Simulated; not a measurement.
# What other settings do to the phonons of SiC (model cell, started as NiAs type)

Wanted: the effect of changed and faulty phonon settings on SiC (model cell, started as NiAs type).

Calculated with an electronic-structure code; DFT PBEsol, scalar-relativistic, plane waves, PAW.

Report form: the programs' logs are mostly left out.

The structure was built from a prototype and need not be the compound's stable phase.

**1. The starting structure**

The structure is hexagonal, space group P6_3/mmc (No. 194). Conventional cell: a = 2.852 Å, b = 2.852 Å, c = 4.732 Å, α = 90.00°, β = 90.00°, γ = 120.00°. Nearest to Si lie 6 C at 2.03 Å and 2 Si at 2.37 Å. Nearest to C lie 6 Si at 2.03 Å. Farther neighbours are not listed.

**2. Linear response at the zone centre**

The cell comes from relaxations at this level that are not shown. The zone centre comes first: it holds the modes that light can see, as far as symmetry allows. No field response is asked, since the mesh shows no gap.

input.yaml reads:

```yaml
crystal:
  lattice:
    - [2.8523935196, 0.0, 0.0]
    - [-1.4261967598, 2.4702452496, 0.0]
    - [0.0, 0.0, 4.7322581433]
  atoms:
    - { symbol: Si, position: [0.0, 0.0, 0.0] }
    - { symbol: Si, position: [0.0, 0.0, 0.5] }
    - { symbol: C, position: [0.3333333333, 0.6666666667, 0.25] }
    - { symbol: C, position: [0.6666666667, 0.3333333333, 0.75] }
kpoints:
  mp_grid: { grid: [15, 15, 8] }
hamiltonian:
  xc: pbesol
scf:
  occupations: { method: methfessel_paxton, width: 0.15 }
output:
  eigenvalues: true
phonons:
  method: dfpt
```

The run is started by

```console
$ dft run input.yaml --threads 4 --pin off --max-ram 7168MiB --backend cpu --events-out ev --progress --plain --runs-dir out
```

Elapsed: 16 s, on 4 threads of Intel Xeon Platinum 8488C (Sapphire Rapids), shared host; peak memory 1 GiB.

Numbers from this step:

| Item | Value |
| --- | --- |
| volume per atom | 8.336 Å³ |
| gap on the k-mesh | 0 eV |
| sum-rule residual before enforcement | 1.16e-5 eV/Å² |
| point group | 6/mmm |
| highest optical mode at the zone centre (no LO-TO term) | 778.4 cm⁻¹ |
| lowest optical zone-centre mode | 182.4 cm⁻¹ |

Patterns of degenerate modes are one choice out of their space. The modes at Γ (shares of kinetic energy by element, %):

```tsv
mode	frequency (cm⁻¹)	symmetry	Si %	C %
1	0.0	acoustic	70	30
2	0.0	acoustic	70	30
3	0.0	acoustic	70	30
4	182.4	E2u	100	0
5	182.4	E2u	100	0
6	362.9	A2u	30	70
7	538.8	E1u	30	70
8	538.8	E1u	30	70
9	561.4	E2g	0	100
10	561.4	E2g	0	100
11	769.1	B1g	0	100
12	778.4	B2u	100	0
```

Displacements in mode 5 (182.4 cm⁻¹), the largest set to 1:
```
Si1  1.00  0.00  0.00
Si2 -1.00  0.00  0.00
C3   0.00  0.00  0.00
C4   0.00  0.00  0.00
```

Displacements in mode 12 (778.4 cm⁻¹), the largest set to 1:
```
Si1  0.00  0.00  1.00
Si2  0.00  0.00 -1.00
C3   0.00  0.00  0.00
C4   0.00  0.00  0.00
```

Before it was imposed, the acoustic sum rule was missed by 1.2e-5 eV/Å². Small misses are needed for a sound result but don't prove that mesh and cutoff are converged. The lowest optical mode is real, 182 cm⁻¹.

**3. Response at finite wavevector**

Stability and thermal properties need the whole zone. Linear response on a 3×3×2 q mesh gives force constants as far as a supercell of that size would.

input.yaml, as its differences from that of step 2:

```diff
@@ -20 +20,9 @@
   method: dfpt
+  qmesh: [3, 3, 2]
+  temperatures: { t_max: 1000, t_step: 50 }
+  qpath:
+    path:
+      - [[0.0, 0.0, 0.0], [0.5, 0.0, 0.0], [0.33333333, 0.33333333, 0.0], [0.0, 0.0, 0.0], [0.0, 0.0, 0.5], [0.5, 0.0, 0.5], [0.33333333, 0.33333333, 0.5], [0.0, 0.0, 0.5]]
+      - [[0.5, 0.0, 0.5], [0.5, 0.0, 0.0]]
+      - [[0.33333333, 0.33333333, 0.5], [0.33333333, 0.33333333, 0.0]]
+    npoints: 10
```

Run time: 94 s. Hardware: 4 threads; peak memory 1.3 GiB; 5.9 min of CPU time.

Numbers from this step:

```yaml
sum_rule_residual_before_enforcement: 1.26e-5 eV/Å²
lowest_frequency_on_the_path: 0 cm⁻¹
highest_frequency_on_the_path_or_at_a_solved_wavevector: 822.6 cm⁻¹
mean_frequency: 492.5 cm⁻¹
debye_temperature_second_moment: 979 K
logarithmic_mean_frequency: 450.8 cm⁻¹
lowest_mode_on_the_q_mesh_acoustic_modes_at_gamma_apart: 131.4 cm⁻¹
zero_point_energy_per_atom: 91.58 meV
heat_capacity_at_300_k: 15.94 J/(mol atoms K)
vibrational_entropy_at_300_k: 11.15 J/(mol atoms K)
```

Frequencies (cm⁻¹) solved at each irreducible wavevector; negative means imaginary. Frequencies by wavevector, by row:

```tsv
q in reciprocal lattice units	star	mode 1	mode 2	mode 3	mode 4	mode 10	mode 11	mode 12
0 0 0	1	0	0	0	182.4	561.4	769.1	778.4
0 0 -0.5	1	131.4	131.4	131.4	131.4	576.5	747	747
0 0.3333 0	6	147.3	242.7	245.3	335.7	689.6	754.5	795.6
0 0.3333 -0.5	6	250.8	250.8	398.3	398.3	600.6	779.6	779.6
0.3333 0.3333 0	2	158.4	345.4	345.4	428.4	740.4	759.3	759.3
0.3333 0.3333 -0.5	2	350.9	350.9	437.4	437.4	677.9	781.5	781.5
```

Symmetry leaves 6 wavevectors to solve. The lowest mode among them, the acoustic zeros apart, lies at q = (0, 0, -0.5) and is real, 131 cm⁻¹.

**4. Test: field response on**

The change under test: field response on. The response to a static field needs a gap. Against the base run the input also has no q mesh and a cap on SCF iterations.

input.yaml, the sections that differ from step 3:

```yaml
scf:
  occupations: { method: methfessel_paxton, width: 0.15 }
  max_iter: 100
phonons:
  method: dfpt
  dielectric: true
  rigid_motions: translations
# crystal, kpoints, hamiltonian, output: as in step 3
```

Wall time 2.8 s (4 threads); peak memory 0.51 GiB.

The run ended with an error after its SCF cycle had converged; no result of it is taken.

The fault put into the input: a field response asked of a metal.

**5. Test: Gaussian smearing 0.3 eV**

The change under test: Gaussian smearing 0.3 eV. Smearing changes how the states near the Fermi level or the gap screen a displacement. Against the base run the input also has a 2×2×2 q mesh and a 16×16×8 k mesh.

input.yaml, the sections that differ from step 4:

```yaml
kpoints:
  mp_grid: { grid: [16, 16, 8] }
scf:
  occupations: { method: gaussian, width: 0.3 }
phonons:
  method: dfpt
  qmesh: [2, 2, 2]
  temperatures: { t_max: 1000, t_step: 50 }
  qpath:
    path:
      - [[0.0, 0.0, 0.0], [0.5, 0.0, 0.0], [0.33333333, 0.33333333, 0.0], [0.0, 0.0, 0.0], [0.0, 0.0, 0.5], [0.5, 0.0, 0.5], [0.33333333, 0.33333333, 0.5], [0.0, 0.0, 0.5]]
      - [[0.5, 0.0, 0.5], [0.5, 0.0, 0.0]]
      - [[0.33333333, 0.33333333, 0.5], [0.33333333, 0.33333333, 0.0]]
    npoints: 10
# crystal, hamiltonian, output: as in step 4
```

Run time: 63 s. Hardware: 4 threads; peak memory 0.94 GiB; 3.7 min of CPU time.

This step gave:

```yaml
sum_rule_residual_before_enforcement: 1.44e-5 eV/Å²
highest_frequency_on_the_path_or_at_a_solved_wavevector: 816.9 cm⁻¹
mean_frequency: 488.4 cm⁻¹
highest_optical_mode_at_the_zone_centre_no_lo_to_term: 768.0 cm⁻¹
lowest_optical_zone_centre_mode: 182.6 cm⁻¹
lowest_mode_on_the_q_mesh_acoustic_modes_at_gamma_apart: 131.8 cm⁻¹
```

Frequencies (cm⁻¹) solved at each irreducible wavevector; negative means imaginary. Frequencies by wavevector, by row:

```tsv
q in reciprocal lattice units	star	mode 1	mode 2	mode 3	mode 4	mode 10	mode 11	mode 12
0 0 0	1	0	0	0	182.6	558.2	759.1	768
0 0 -0.5	1	131.8	131.8	131.8	131.8	572.2	745.2	745.2
0 -0.5 0	3	153.6	272.3	272.6	376	667.8	780.5	796
0 -0.5 -0.5	3	274.1	274.1	419.5	419.5	596.3	783.9	783.9
```

Patterns of degenerate modes are one choice out of their space. The modes at Γ (shares of kinetic energy by element, %):

```tsv
mode	frequency (cm⁻¹)	symmetry	Si %	C %
1	0.0	acoustic	70	30
2	0.0	acoustic	70	30
3	0.0	acoustic	70	30
4	182.6	E2u	100	0
5	182.6	E2u	100	0
6	362.9	A2u	30	70
7	529.1	E1u	30	70
8	529.1	E1u	30	70
9	558.2	E2g	0	100
10	558.2	E2g	0	100
11	759.1	B2u	100	0
12	768.0	B1g	0	100
```

With Gaussian smearing 0.3 eV the modes at Γ move by up to 19.3 cm⁻¹.

**6. Summary of results**

```yaml
highest_optical_mode_at_the_zone_centre_no_lo_to_term_base: 778 cm⁻¹
lowest_optical_zone_centre_mode_base: 182 cm⁻¹
highest_optical_mode_at_the_zone_centre_no_lo_to_term_gaussian_smearing_0p3_ev: 768 cm⁻¹
lowest_optical_zone_centre_mode_gaussian_smearing_0p3_ev: 183 cm⁻¹
```

What this shows: With field response on the run ended with an error: a field response asked of a metal. With Gaussian smearing 0.3 eV the modes at Γ move by up to 19.3 cm⁻¹. The q mesh stands for a supercell only 8.6 Å across, so branches between the solved wavevectors are rough. With no gap, or one that is small against the smearing, the frequencies hang on the k mesh and the smearing, most of all near Kohn anomalies. A phonon run warned that its eigensolver left some bands unconverged in a pass. The starting cell was built on a prototype and not taken from a measurement, so the phase need not exist. These are harmonic frequencies at zero temperature: anharmonic shifts, linewidths and thermal expansion are left out.

[Logs are printed without paths, hosts, clocks, repeated set-up lines and the standing remarks that a program may print on its own settings, such as how far it seeks lower states.]

[Hosts, paths, dates, database ids (printed as entryN), source tags and the programs' standing remarks are cut or masked in the printed files.]
